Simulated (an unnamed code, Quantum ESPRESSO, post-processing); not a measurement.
Computed results, one entry a study.

Pb chain with one Pt atom in line: ballistic transmission. The cell holds 11 atoms: 10 Pb and 1 Pt. Cell: a = 7.500 Å, b = 7.500 Å, c = 31.391 Å, α = 90.0°, β = 90.0°, γ = 90.0°. Regions: left lead, 5 atoms (5 Pb); channel, 1 atom (1 Pt); right lead, 5 atoms (5 Pb). Vacuum lies along a and b. The structure is stacked along c, and the current runs across the ab planes. The calculation used plane-wave DFT, PBE, GBRV ultrasoft pseudopotentials (and 3 further levels or steps) in Quantum ESPRESSO 7.5, the unnamed code and post-processing, with cutoff 34 Ry, smearing, Marzari-Vanderbilt smearing, smearing width 0.01 Ry, SCF threshold 1.00e-7 Ry, gbrv-pbe-1.5 potentials, 1×1×3 k-mesh, mpi ranks 4, pools 1, omp threads 1 in one of its runs. The conductance from T at the Fermi level, a cell (G₀ = 2e²/h) is 2.28 G₀, the lead channels per spin are 3.00 and the the same conductance by the unnamed code is 2.20 G₀. The junction conducts 2.28 G₀ a cell at the Fermi level (PBE, GBRV ultrasoft). At the Fermi level the junction passes 76 % of what the leads offer. The unnamed code finds a step of 31 meV across the lead's period inside the junction cell: the lead is too short to be bulk-like, which bears on both codes. The geometry is as built, not relaxed, and the leads are short. The chain ran without spin polarisation; chains of d metals can be magnetic. Spin-orbit coupling is left out; depending on the atoms that carry the levels of interest, it can split and shift them by tenths of an eV to an eV or more.

```xyz
11
Lattice="7.5000 0.0000 0.0000 0.0000 7.5000 0.0000 0.0000 0.0000 31.3910" Properties=species:S:1:pos:R:3
Pb    3.7500    3.7500    0.0000
Pb    3.7500    3.7500    2.9000
Pb    3.7500    3.7500    5.8000
Pb    3.7500    3.7500    8.7000
Pb    3.7500    3.7500   11.6000
Pt    3.7500    3.7500   14.2455
Pb    3.7500    3.7500   16.8910
Pb    3.7500    3.7500   19.7910
Pb    3.7500    3.7500   22.6910
Pb    3.7500    3.7500   25.5910
Pb    3.7500    3.7500   28.4910
```

Wall times in the study that this comes from, which may hold more runs than are used here (PBE, PtPb10, 11 atoms), on shared hosts:

| program | run | k-mesh | cutoff | hardware | wall time |
| --- | --- | --- | --- | --- | --- |
| unnamed code | SCF and transmission | 1×1×4 | 420 eV | 4 threads of Arm Neoverse V2 | 53 s |

Each time is that of one step. Some steps read the files of earlier runs, which need not all be listed here.

[Logs are printed without paths, hosts, clocks, repeated set-up lines and the standing remarks that a program may print on its own settings, such as how far it seeks lower states.]

[Hosts, paths, dates, database ids (printed as entryN), source tags and the programs' standing remarks are cut or masked in the printed files.]

[Maps of the electrostatic potential energy from the unnamed code leave out the sawtooth potential of an applied field or a dipole correction, so their vacuum need not be flat; planar profiles and work functions include it.]
